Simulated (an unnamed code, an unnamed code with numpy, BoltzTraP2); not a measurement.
# Strain and the band edges of Ca2SeO (invented, started as CuAu-ordered zincblende), part 2 of 2

Wanted: volume and shear deformation potentials of Ca2SeO (invented, started as CuAu-ordered zincblende), with elastic constants from the same runs. The cell was relaxed beforehand at this level; its volume lies 27.3 % under that of the starting entry.

unnamed code; DFT PBEsol, scalar-relativistic, plane waves, PAW.

So far. Step 5 (Strained cell: uniform, -0.5 %): The pressure is 1.05 GPa.

## Step 9: Strained cell: along z, -0.5 %

The opposite sign, so that central differences cancel the even orders.

The cell differs from the one that the last finished run ended in (c 3.962 → 3.922 Å).

input.yaml reads:

```yaml
crystal:
  lattice:
    - [4.5698836975, 0.0, 0.0]
    - [0.0, 4.5698836975, 0.0]
    - [0.0, 0.0, 3.9224328805]
  atoms:
    - { symbol: O, position: [0.0, 0.0, 0.0] }
    - { symbol: Se, position: [0.5, 0.5, 0.5] }
    - { symbol: Ca, position: [0.0, 0.5, -0.0001364134] }
    - { symbol: Ca, position: [0.5, 0.0, 1.0001364134] }
kpoints:
  mp_grid: { grid: [6, 6, 6] }
hamiltonian:
  xc: pbesol
scf:
  occupations: { method: gaussian, width: 0.01 }
  n_extra_bands: 7
output:
  forces: true
  stress: true
  eigenvalues: true
  eigenstates: { kpoints: [[0.0, 0.0, 0.0], [0.0, 0.0, 0.0]] }
  write_potential: true
  volumetric_format: npy
relax:
  adjacent_minimum: "off"
  f_tol: 0.002
  max_steps: 30
```

On the command line:

```console
$ dft run input.yaml --threads 2 --pin off --max-ram 5120MiB --backend cpu --events-out ev --progress --plain --runs-dir out
```

Numbers of over 12 decimals in the logs are rounded to 6 here.

Output:

```text
[...]
Crystal: 4 atoms, lattice volume = 81.915 Å³
Basis set: ecut = 420 eV, 1589 PW (Γ), exchange–correlation on 64×64×54 points (8 copies of the dense FFT grid, shifted against one another)
Bands: 28, of which v1, the nominal top of the filled ones, is band 21 counted from 1 (20 counted from 0)
Symmetry: 8 space group operations
[...]
--- Relaxed structure (2 steps of the walk, 2 accepted, 0 SCFs on fresh bases) ---
  F+E_penalty+E_count = -9579.12101242 eV   max|allowed force component| = 2.672e-4 eV/Å
  atoms:
    - { symbol: O, position: [0.0, 0.0, 0.0] }
    - { symbol: Se, position: [0.500000, 0.500000, 0.500000] }
    - { symbol: Ca, position: [0.0, 0.500000, -0.000136413] }
    - { symbol: Ca, position: [0.500000, 0.0, 1.000136] }
[key lines of the parts left out:]
SCF converged after 4 iterations
Free energy (F): -9579.121012 eV
Fermi energy:    7.899049 eV
P = ⅓ Tr σ = 0.2290 GPa (2.290 kbar)
```

Wall time 6.4 s (2 threads of Intel Xeon Platinum 8488C (Sapphire Rapids), shared host); peak memory 0.48 GiB.

From the run's Fermi level; bands 1 to 21 are filled. Levels at the listed points:

```
k1  k2  k3  band 19 (eV)  band 20 (eV)  band 21 (eV)  band 22 (eV)  band 23 (eV)  band 24 (eV)
 0   0   0        -1.127        -1.127       -0.9086        0.9086         2.158          2.32
 0   0   0        -1.127        -1.127       -0.9086        0.9086         2.158          2.32
```

## Step 10: Deformation potentials

Levels of different cells share no zero. Differences between bands need none; single edges are taken against the potential at the nuclei and a deep semicore band.

This step: DFT PBEsol, scalar-relativistic, plane waves, PAW (unnamed code with numpy post-processing).

This step gave:

| Item | Value |
| --- | --- |
| modulus for uniform scaling (Voigt) | 67.8 GPa |
| conduction volume potential | 1.562 eV, from the deepest semicore band |
| valence volume potential | 0.493 eV, from the deepest semicore band |
| longitudinal constants | 158.9, 158.9, 98.7 GPa, along x, y and z of the run's Cartesian frame, ions relaxed |
| effective acoustic potentials | 2.42, 2.97 eV, electrons and holes, as the scattering model takes them: the volume part, with a shear part where a uniaxial potential or b and d were obtained; below cubic symmetry the r.m.s. over the strain directions that were run, each counted once |
| bulk modulus | 61.2 GPa |
| volume deformation potential of the gap | 1.069 eV, dE_gap/dlnV |
| pressure coefficient of the gap | -21.7 meV/GPa |

Central differences at +-0.005; hydro per unit volume strain; mean over a degenerate set; potential at the nuclei: smooth potential under a Gaussian of 0.2 Å, mean over atoms; neither reference gives absolute potentials. Deformation, by row:

```
strain        band  point  kx (Å⁻¹)  ky (Å⁻¹)  kz (Å⁻¹)  dE/d(strain), from the electrostatic potential at the nuclei (eV)  the same from the deepest semicore band (eV)  lowest branch less the mean (eV)  highest branch less the mean (eV)
 hydro  conduction      Γ         0         0         0                                                              3.764                                         1.562                                 -                                  -
 hydro     valence      Γ         0         0         0                                                              2.695                                         0.493                                 -                                  -
    xx  conduction      Γ         0         0         0                                                              5.346                                         3.082                                 -                                  -
    xx     valence      Γ         0         0         0                                                              4.693                                         2.429                                 -                                  -
    zz  conduction      Γ         0         0         0                                                              0.605                                        -1.482                                 -                                  -
    zz     valence      Γ         0         0         0                                                             -1.333                                        -3.419                                 -                                  -
```

One per cent more volume, by uniform scaling, moves the gap of 1.83 eV by +11 meV.

## Step 11: Summary of results

```yaml
modulus_for_uniform_scaling_voigt: 67.8 GPa
conduction_volume_potential: 1.562 eV, from the deepest semicore band
valence_volume_potential: 0.493 eV, from the deepest semicore band
longitudinal_constants: 158.9, 158.9, 98.7 GPa, along x, y and z of the run's Cartesian frame, ions relaxed
effective_acoustic_potentials: 2.42, 2.97 eV, electrons and holes, as the scattering model takes them: the volume part, with a shear part where a uniaxial potential or b and d were obtained; below cubic symmetry the r.m.s. over the strain directions that were run, each counted once
bulk_modulus: 61.2 GPa
volume_deformation_potential_of_the_gap: 1.069 eV, dE_gap/dlnV
pressure_coefficient_of_the_gap: -21.7 meV/GPa
```

**Reading.** The gap changes by 1.07 eV per unit of uniform volume strain, and by -22 meV per GPa of hydrostatic pressure. Uniform shrinking of the cell narrows the gap. Pressure strains the axes unevenly, so the pressure coefficient follows from the strain along each axis and is not the volume potential over the bulk modulus. Differences between bands need no reference. Shifts of a single edge depend on the reference, and neither one used here is absolute. Spin–orbit coupling is left out, which can shift and split bands of the heavier elements. The structure was built on a prototype and is not known to exist; its stability against other structures was not tested. Below cubic symmetry pressure strains the axes unequally, so the pressure coefficient is built from the potentials along the axes and differs from −a/B. The relaxation ended in space group P4/mmm.

[Launcher and loader lines and one remark on files are left out of these logs.]

[Logs are printed without paths, hosts, clocks, repeated set-up lines and the standing remarks that a program may print on its own settings, such as how far it seeks lower states.]

[Hosts, paths, dates, database ids (printed as entryN), source tags and the programs' standing remarks are cut or masked in the printed files.]
